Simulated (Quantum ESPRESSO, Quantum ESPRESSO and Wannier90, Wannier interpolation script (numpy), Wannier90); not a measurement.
## 1T CrSeTe monolayer: intrinsic Hall effects

Wanted: a Wannier model of 1T CrSeTe monolayer with spin–orbit coupling, checked against the run, and its Hall response.

Program: Quantum ESPRESSO and Wannier90. Level of theory: PBE with U = 1.75 eV on Cr, plane waves, spinors with spin–orbit coupling; Wannier interpolation. Results are calculated unless marked as measured.

Report form: the programs' logs are mostly left out.

**1. Starting point**

The cell holds 3 atoms: 1 Cr, 1 Se and 1 Te. Cell: a = 3.677 Å, b = 3.677 Å, c = 16.080 Å, α = 90.0°, β = 90.0°, γ = 120.0°. own sheet built from covalent radii, 13 A of vacuum; start for a relaxation. Vacuum lies along c.

 

**2. Coarse relaxation**

The built sheet is only a guess, so atoms and in-plane cell are relaxed first, cheaply: no spin–orbit coupling and a coarse mesh. The height of the cell is held.

relax.in reads:

```
&control
  calculation = 'vc-relax', prefix = 'w', outdir = './tmp', pseudo_dir = './pseudo', forc_conv_thr = 2e-03, etot_conv_thr = 1e-5, nstep = 45
/
&system
  ibrav = 0, nat = 3, ntyp = 3
  ecutwfc = 85
  occupations = 'smearing', smearing = 'fd', degauss = 0.003675
  nspin = 2
  starting_magnetization(1) = 0.321
/
&electrons
  conv_thr = 1e-09, mixing_beta = 0.4, electron_maxstep = 100
/
&ions
/
&cell
  cell_dofree = '2Dxy', press_conv_thr = 2.0
/
CELL_PARAMETERS angstrom
 3.6769600000 0.0000000000 0.0000000000
 -1.8384800000 3.1843410000 0.0000000000
 0.0000000000 0.0000000000 16.0800000000
ATOMIC_SPECIES
 Cr 1.0 Cr.upf
 Se 1.0 Se.upf
 Te 1.0 Te.upf
ATOMIC_POSITIONS crystal
 Cr 0.0000000000 0.0000000000 0.5062299300
 Se 0.3333333300 0.6666666700 0.5927550200
 Te 0.6666666700 0.3333333300 0.4010150400
K_POINTS automatic
 5 5 1 0 0 0
HUBBARD ortho-atomic
 U Cr-3d 1.75
```

On the command line:

```
$ OMP_NUM_THREADS=1 mpirun -n 4 pw.x -nk 4 -in relax.in > relax.out
```

Wall time 8.8 min (4 MPI ranks of Arm Neoverse V1, shared host); 35 min of CPU time.

Over 14 geometries the lattice constant goes from 3.677 to 3.617 Å and the thickness between the outer atoms from 3.08 to 3.22 Å; the total force ends at 0.0059 eV/Å.

**3. Relaxation**

A finer mesh and a tighter force limit carry the relaxation on; a new start also renews the basis for the changed cell.

relax.in reads:

```
&control
  calculation = 'vc-relax', prefix = 'w', outdir = './tmp', pseudo_dir = './pseudo', forc_conv_thr = 4e-04, etot_conv_thr = 1e-5, nstep = 45
/
&system
  ibrav = 0, nat = 3, ntyp = 3
  ecutwfc = 85
  occupations = 'smearing', smearing = 'fd', degauss = 0.003675
  nspin = 2
  starting_magnetization(1) = 0.321
/
&electrons
  conv_thr = 1e-09, mixing_beta = 0.4, electron_maxstep = 100
/
&ions
/
&cell
  cell_dofree = '2Dxy', press_conv_thr = 0.5
/
CELL_PARAMETERS angstrom
 3.6169848257 0.0000000000 0.0000000000
 -1.8084924129 3.1324007442 0.0000000000
 0.0000000000 0.0000000000 16.0800000000
ATOMIC_SPECIES
 Cr 1.0 Cr.upf
 Se 1.0 Se.upf
 Te 1.0 Te.upf
ATOMIC_POSITIONS crystal
 Cr -0.0000000000 -0.0000000000 0.5109793876
 Se 0.3333333333 0.6666666667 0.5944840990
 Te 0.6666666667 0.3333333333 0.3945365034
K_POINTS automatic
 7 7 1 0 0 0
HUBBARD ortho-atomic
 U Cr-3d 1.75
```

The job ended after 11 min (4 MPI ranks).

Over 14 geometries the lattice constant goes from 3.617 to 3.558 Å and the thickness between the outer atoms from 3.22 to 3.35 Å; the total force ends at 0.012 eV/Å.

**4. The state with spin–orbit coupling**

Anomalous and spin Hall currents need spin–orbit coupling here, so the states are spinors from the start. The run fixes the density and the energy scale for the windows of the Wannier step. With the coupling on, the direction of the moments lowers the symmetry and decides which components may be finite.

Starting order: parallel moments, majority spin along (0.00, 0.00, 1.00).

scf.in reads:

```
&control
  calculation = 'scf', prefix = 'w', outdir = './tmp', pseudo_dir = './pseudo'
/
&system
  ibrav = 0, nat = 3, ntyp = 3
  ecutwfc = 80
  occupations = 'smearing', smearing = 'fd', degauss = 0.003675
  nbnd = 59
  noncolin = .true., lspinorb = .true.
  starting_magnetization(1) = 0.321, angle1(1) = 0.0000, angle2(1) = 0.0000
/
&electrons
  conv_thr = 1e-09, mixing_beta = 0.4, mixing_mode = 'plain', electron_maxstep = 100
/
CELL_PARAMETERS angstrom
 3.55833920 0.00000000 0.00000000
 -1.77916960 3.08161214 0.00000000
 0.00000000 0.00000000 16.08000000
ATOMIC_SPECIES
 Cr 1.0 Cr.upf
 Se 1.0 Se.upf
 Te 1.0 Te.upf
ATOMIC_POSITIONS crystal
 Cr -0.00000000 -0.00000000 0.51190014
 Se 0.33333333 0.66666667 0.59830921
 Te 0.66666667 0.33333333 0.38979064
K_POINTS automatic
 7 7 1 0 0 0
HUBBARD ortho-atomic
 U Cr-3d 1.75
```

On the command line:

```
$ OMP_NUM_THREADS=1 mpirun -n 4 pw.x -nk 4 -in scf.in > scf.out
```

It took 2.4 min on 4 MPI ranks.

Read from the output:

```
Fermi energy           : 0.8179 eV
magnetization          : 0, 0, 2.86 μB
absolute magnetization : 3.93 μB
```

Spin moment in the sphere by atom:

```csv
atom,x (μB),y (μB),z (μB),size
Cr1,0.00,0.00,3.00,3.00
Se2,0.00,0.00,-0.23,0.23
Te3,0.00,0.00,-0.12,0.12
```

The run ends ferromagnetic, in the typed pattern.

**5. States along a path**

A path that lies mostly off the mesh serves as the test of the interpolation.

bands.in reads:

```
&control
  calculation = 'bands', prefix = 'w', outdir = './tmp', pseudo_dir = './pseudo', verbosity = 'low'
/
&system
  ibrav = 0, nat = 3, ntyp = 3
  ecutwfc = 80
  occupations = 'smearing', smearing = 'fd', degauss = 0.003675
  nbnd = 59
  noncolin = .true., lspinorb = .true.
  starting_magnetization(1) = 0.321, angle1(1) = 0.0000, angle2(1) = 0.0000
/
&electrons
  conv_thr = 1e-09, mixing_beta = 0.4, mixing_mode = 'plain', electron_maxstep = 100, diago_full_acc = .true.
/
CELL_PARAMETERS angstrom
 3.55833920 0.00000000 0.00000000
 -1.77916960 3.08161214 0.00000000
 0.00000000 0.00000000 16.08000000
ATOMIC_SPECIES
 Cr 1.0 Cr.upf
 Se 1.0 Se.upf
 Te 1.0 Te.upf
ATOMIC_POSITIONS crystal
 Cr -0.00000000 -0.00000000 0.51190014
 Se 0.33333333 0.66666667 0.59830921
 Te 0.66666667 0.33333333 0.38979064
K_POINTS crystal_b
4
 0.00000000 0.00000000 0.00000000 10
 0.50000000 -0.00000000 0.00000000 10
 0.33333333 0.33333333 0.00000000 10
 0.00000000 0.00000000 0.00000000 10
HUBBARD ortho-atomic
 U Cr-3d 1.75
```

On the command line:

```
$ OMP_NUM_THREADS=1 mpirun -n 4 pw.x -nk 4 -in bands.in > bands.out
```

Run time: 3.9 min. Hardware: 4 MPI ranks; 16 min of CPU time.

**6. Non-self-consistent run**

This interface needs every point of a uniform mesh, without symmetry, and many empty states for the outer window.

nscf.in reads:

```
&control
  calculation = 'nscf', prefix = 'w', outdir = './tmp', pseudo_dir = './pseudo', verbosity = 'low'
/
&system
  ibrav = 0, nat = 3, ntyp = 3
  ecutwfc = 80
  occupations = 'smearing', smearing = 'fd', degauss = 0.003675
  nbnd = 122
  noncolin = .true., lspinorb = .true.
  starting_magnetization(1) = 0.321, angle1(1) = 0.0000, angle2(1) = 0.0000
  nosym = .true., noinv = .true.
/
&electrons
  conv_thr = 1e-09, mixing_beta = 0.4, mixing_mode = 'plain', electron_maxstep = 100, diago_full_acc = .true.
/
CELL_PARAMETERS angstrom
 3.55833920 0.00000000 0.00000000
 -1.77916960 3.08161214 0.00000000
 0.00000000 0.00000000 16.08000000
ATOMIC_SPECIES
 Cr 1.0 Cr.upf
 Se 1.0 Se.upf
 Te 1.0 Te.upf
ATOMIC_POSITIONS crystal
 Cr -0.00000000 -0.00000000 0.51190014
 Se 0.33333333 0.66666667 0.59830921
 Te 0.66666667 0.33333333 0.38979064
K_POINTS crystal
25
 0.0000000000 0.0000000000 0.0000000000 0.04000000
 0.0000000000 0.2000000000 0.0000000000 0.04000000
 0.0000000000 0.4000000000 0.0000000000 0.04000000
 ... (the rest of the uniform mesh)
HUBBARD ortho-atomic
 U Cr-3d 1.75
```

On the command line:

```
$ OMP_NUM_THREADS=1 mpirun -n 4 pw.x -nk 4 -in nscf.in > nscf.out
```

Elapsed: 12 min, on 4 MPI ranks.

**7. Overlaps, projections and spin matrices**

Overlaps between neighbouring points give spreads and the position operator; the spin matrices serve the spin current.

pw2wan.in reads:

```
&inputpp
  outdir = './tmp', prefix = 'w', seedname = 'w'
  write_mmn = .true., write_amn = .true., write_spn = .true., spn_formatted = .true.
/
```

On the command line:

```
$ OMP_NUM_THREADS=1 mpirun -n 4 pw2wannier90.x -in pw2wan.in > pw2wannier90.out
```

Wall time 64 s (4 MPI ranks); 4.2 min of CPU time.

**8. Subspace and localisation**

Wannier90 first disentangles the subspace, then fixes the gauge.

w.win reads:

```
num_wann = 28
num_bands = 94
exclude_bands = 1-28
dis_win_max = 20.8
dis_froz_max = 3.82
dis_num_iter = 200
dis_conv_tol = 1e-7
dis_mix_ratio = 0.8
num_iter = 200
conv_tol = 1e-6
conv_window = 4
num_print_cycles = 50
guiding_centres = true
spinors = true
spn_formatted = true
write_u_matrices = true
begin projections
f=-0.000000,-0.000000,0.511900:s;d
f=0.333333,0.666667,0.598309:s;p
f=0.666667,0.333333,0.389791:s;p
end projections
begin unit_cell_cart
ang
 3.55833920 0.00000000 0.00000000
 -1.77916960 3.08161214 0.00000000
 0.00000000 0.00000000 16.08000000
end unit_cell_cart
begin atoms_frac
Cr -0.00000000 -0.00000000 0.51190014
Se 0.33333333 0.66666667 0.59830921
Te 0.66666667 0.33333333 0.38979064
end atoms_frac
mp_grid = 5 5 1
begin kpoints
 0.0000000000 0.0000000000 0.0000000000
 0.0000000000 0.2000000000 0.0000000000
 0.0000000000 0.4000000000 0.0000000000
 ... (the rest of the uniform mesh)
end kpoints
```

On the command line:

```
$ OMP_NUM_THREADS=1 mpirun -n 4 wannier90.x w > wannier90.out
```

This step gave:

| Quantity | Value |
| --- | --- |
| gauge-invariant spread | 30.30 Å² |
| diagonal spread | 0.03983 Å² |
| off-diagonal spread | 5.378 Å² |
| total spread | 35.71 Å² |

**9. Check of the interpolation**

Before any sum the model is held against the path.

w.win reads:

```
(the same file with)
geninterp = true
```

On the command line:

```
$ OMP_NUM_THREADS=1 postw90.x w > geninterp.out
```

Wannier model against the run's bands. The electronic bands at the labelled points (eV, zero at the Fermi level; # counts the bands kept):

```csv
point,#11,#12,#13,#14,#15,#16,#17,#18
Γ,-0.52,1.37,1.39,1.88,2.00,2.73,2.79,2.82
halfway,-1.07,-0.81,-0.38,0.50,0.82,1.33,2.45,2.49
M,-1.36,-1.26,-0.93,-0.22,-0.15,1.81,2.12,2.22
halfway,-1.56,-1.39,-1.19,-1.01,-0.57,1.27,1.89,2.56
K,-1.52,-1.49,-1.34,-0.86,-0.84,1.09,1.84,2.82
halfway,-1.03,-0.94,-0.64,-0.36,0.35,1.49,1.82,2.57
Γ,-0.52,1.37,1.39,1.88,2.00,2.73,2.79,2.82
```

The same for DFT:

```csv
point,#11,#12,#13,#14,#15,#16,#17,#18
Γ,-0.52,1.37,1.39,1.88,2.00,2.73,2.79,2.82
M,-1.35,-1.26,-0.93,-0.24,-0.16,1.79,2.11,2.22
K,-1.53,-1.50,-1.34,-0.86,-0.84,1.07,1.83,2.79
Γ,-0.52,1.37,1.39,1.88,2.00,2.73,2.79,2.82
```

Read from the output:

* miss along the path near the Fermi energy, r.m.s.: 0.0105 eV
* miss along the path near the Fermi energy, largest: 0.0436 eV

**10. Hall conductivity by postw90**

postw90 sums the same curvature point by point at zero temperature, here on a coarse mesh as a check of size and sign.

w.win reads:

```
(the same file with)
berry = true
berry_task = ahc
berry_kmesh = 50 50 1
berry_curv_adpt_kmesh = 3
berry_curv_adpt_kmesh_thresh = 100
fermi_energy_min = -0.1821
fermi_energy_max = 1.8179
fermi_energy_step = 0.1
```

On the command line:

```
$ OMP_NUM_THREADS=1 mpirun -n 4 postw90.x w > ahc.out
```

T = 0 K, mesh [50, 50, 1]. Table of anomalous Hall conductivity, xy by shift of the Fermi energy, zero at the Fermi energy typed for the model:

```csv
shift of the Fermi energy (eV),"anomalous Hall conductivity, xy (e²/h)"
-1.000,-0.671
-0.900,0.097
-0.800,0.293
-0.700,0.379
-0.600,0.413
-0.500,0.265
-0.400,0.167
-0.300,0.151
-0.200,0.16
-0.100,0.194
0.000,0.193
0.100,0.202
0.200,0.202
0.300,0.201
0.400,0.236
0.500,0.207
0.600,0.273
0.700,0.276
0.800,0.288
0.900,0.381
1.000,0.366
```

The scan is centred on the Fermi energy typed for the model. At zero temperature and on this coarse mesh it is a rough check: at zero shift it gives 0.193 against 0.186 from the script's dense sum, whose Fermi energy is moved by +51 meV.

**11. Sums over the zone**

Now the model is summed over the zone. Several meshes show the convergence; the finer ones use the symmetry of the state to skip equivalent points.

A script takes Wannier90's subspace and gauge as they are, with no iterations of its own, and reads the exact spin matrices. Pairs of states closer than 0.02 eV are damped in the spin and orbital sums (the key broadening serves the optics alone). Meshes are rounded to multiples of the Wannier mesh, and the results are averaged over the point group, which imposes its zeros and equalities. The cell holds 16.1 Å along the normal, vacuum included. Logs give S/cm of that cell; tables and results give the sheet's conductance, and components with a current or field along the normal have no meaning. The axis is that of the majority spin, which the programs print as a positive magnetization.

berry.in reads:

```
seed = w
model = wannier90
reduce_mesh = true
fermi_energy = 0.81794
temperature = 300
threads = 4
electrons = 18
moments = -0.000 0.000 3.005  0.000 -0.000 -0.233  0.000 -0.000 -0.121
meshes = 55 55 1  115 115 1  170 170 1
outer_window = -12.5 20.8
frozen_window = -12.5 3.82
broadening = 0.05
plane = -0.5 -0.5 -0.0  1 0 0  0 1 0
plane_points = 61
node_window = 0.2
node_mesh = 14
```

On the command line:

```
$ python berry.py berry.in
```

It took 8 s on 4 threads; peak memory 0.2 GiB; 21 s of CPU time.

Counting electrons on the dense mesh moves the Fermi energy by +51 meV from the typed one; the mesh and smearing of the self-consistent run and the miss of the model all enter. All sums of the script use the moved value.

The model follows the run's bands within 1.5 eV of the Fermi energy to 10 meV r.m.s. and 44 meV at worst, inside the 50 and 400 meV that were set as limits.

On the meshes from coarse to fine the Hall conductance at 300 K reads 0.191, 0.186 and 0.186 e²/h. The last step changes it by under 1 %, so at the Fermi energy the sum has settled for this model.

On the meshes from coarse to fine the spin Hall component z:xy at 300 K reads 0.231, 0.232 and 0.232 (hbar/e) e²/h. The last step changes it by under 1 %, so at the Fermi energy the sum has settled for this model.

T = 300 K, mesh [170, 170, 1]. Anomalous Hall conductivity, xy against shift of the Fermi energy, zero at the neutral filling:

shift of the Fermi energy (eV), anomalous Hall conductivity, xy (e²/h) and a bar from the least value:
```
    -1.50       1.72 ##############################
    -1.40      -1.21 ###
    -1.30      -1.45 #
    -1.20      -1.58 
    -1.10      -1.12 ####
    -1.00      -0.32 ############
    -0.90      -0.10 #############
    -0.80       0.39 ##################
    -0.65       0.41 ##################
    -0.55       0.28 #################
    -0.45       0.18 ################
    -0.35       0.15 ################
    -0.25       0.16 ################
    -0.15       0.35 ##################
    -0.05       0.20 ################
     0.00       0.19 ################
     0.05       0.18 ################
     0.15       0.19 ################
     0.25       0.19 ################
     0.35       0.20 ################
     0.45       0.21 ################
     0.55       0.23 #################
     0.65       0.27 #################
     0.80       0.33 #################
     0.90       0.36 ##################
     1.00       0.34 #################
     1.10       0.33 #################
     1.20       0.25 #################
     1.30       0.05 ###############
     1.40      -0.20 #############
     1.50      -0.32 ############
```

T = 300 K, mesh [170, 170, 1]. Spin Hall conductivity, z:xy against shift of the Fermi energy, zero at the neutral filling:

```csv
shift of the Fermi energy (eV),"spin Hall conductivity, z:xy ((hbar/e) e²/h)"
-1.50,-0.577
-1.35,-0.127
-1.20,0.19
-1.05,0.339
-0.95,0.475
-0.80,0.648
-0.65,0.636
-0.50,0.423
-0.35,0.281
-0.20,0.204
-0.05,0.227
0.00,0.232
0.05,0.237
0.20,0.255
0.35,0.276
0.50,0.293
0.65,0.298
0.80,0.29
0.95,0.281
1.05,0.293
1.20,0.267
1.35,0.315
1.50,0.293
```

Sign(Ω) log10(1 + |Ω|/Å²), Ω along z of the filled states over k along [1.0, 0.0, 0.0] and k along [0.0, 1.0, 0.0].

Ten even steps from '_' (-0.88) to '@' (0.81), each cell a mean:
```
==++****################****++==------::::::::::::::::----==
--==++++******++++++********++==----::::::..........::::----
----====++++++++======++++++++====----::................::--
::--==++++******************++++++==--::::................::
::--==++++==++**####%%##****++++++++==--::::..............::
::--++****====++**%%@@%%%%##++++==****++==::::............::
::--++##****----====::__..::====--==******++--::..........::
::--++******::__....____..........__::++****++--::::::::::::
----==******--______::==--------..____..++****++------::::--
----==**++==--::..__::++==========::____::--++++++==--------
======++++======--....====++++++++==::..::==++++++==========
++++++++******++**==..::======++====--....++******++++++++++
******************##++__..--========--..__==%%##****++++****
########****++++**##@@==____::======--..__--@@%%##**++++**##
############**++++**##@@%%--..........__..++@@%%##**==++**##
%%%%%%%%%%%%####++==++**####++--..____..::**######**====**##
%%%%%%%%%%%%%%%%##**==++****++==--..____::==++******====**##
%%%%%%%%%%%%%%%%%%##**++++**++++==============++****++++**##
##%%%%%%%%%%%%%%%%%%##****++++++++************++++++++****##
####%%%%%%%%%%%%%%%%####****++==++++++********++++====++****
**####%%%%%%%%%%%%%%####****++====------======------====++**
++****####%%%%%%%%%%####****++==------::::::::::::------==++
```
Columns: k along [1.0, 0.0, 0.0] from -0.5 to 0.5; rows upwards: k along [0.0, 1.0, 0.0] from -0.5 to 0.5.

**12. A check by hand**

The log gives 44.9 S/cm for a cell 16.08 Å high. A sheet's conductance is that value times the height: 44.9 S/cm × 16.08×10⁻⁸ cm = 0.722×10⁻⁵ S. One quantum is e²/h = 3.874×10⁻⁵ S, so the sheet carries 0.186 e²/h, whatever the vacuum.

**13. Summary of results**

```yaml
state: ferromagnetic
anomalous_hall_conductivity_at_300_k_sigma_xy: 0.186 e²/h
anomalous_nernst_conductivity_at_300_k: 0.039 nA/K, in doubt
spin_hall_conductivity_z_xy_spin_current_field_at_300_k: 0.232 (hbar/e) e²/h
wannier_functions: 28, miss along the path 10 meV r.m.s. near the Fermi energy
```

In words: At 300 K the intrinsic Hall conductivity of the sheet is 0.186 e²/h. The spin Hall conductivity z:xy is 0.232 (hbar/e) e²/h. Within ±1.0 eV this spin Hall component is largest in size, about 0.67, with the Fermi energy shifted by -0.75 eV; away from zero shift the mesh wasn't checked. In doubt: the Nernst value (not checked against a second model). A shift of the Fermi energy by ±0.1 eV moves the largest component between 0.185 and 0.254 e²/h. The curvature on the map reaches about 10 Å². In the results only the spin Hall component with the spin along the moments is given; where spin–orbit splittings are small, it also hangs on the damping of close pairs (0.02 eV here). Only the intrinsic part is computed; wherever there are carriers, scattering adds side-jump and skew parts of either sign. The typed magnetic state was kept; it was not shown to be the lowest, and a real sample may order otherwise.

[Logs and program files are shortened in this print: banners, set-up blocks, solver, clock and traceback lines can be left out without a mark of their own.]

[Logs are printed without paths, hosts, clocks, repeated set-up lines and the standing remarks that a program may print on its own settings, such as how far it seeks lower states.]

[Hosts, paths, dates, database ids (printed as entryN), source tags and the programs' standing remarks are cut or masked in the printed files.]

[Where a cell is said to come from a database of computed structures, the database is the Materials Project.]

[Lattice constants of own cells that a recipe calls measured were typed without a cited source.]

[This study's Quantum ESPRESSO runs used version 7.5.]
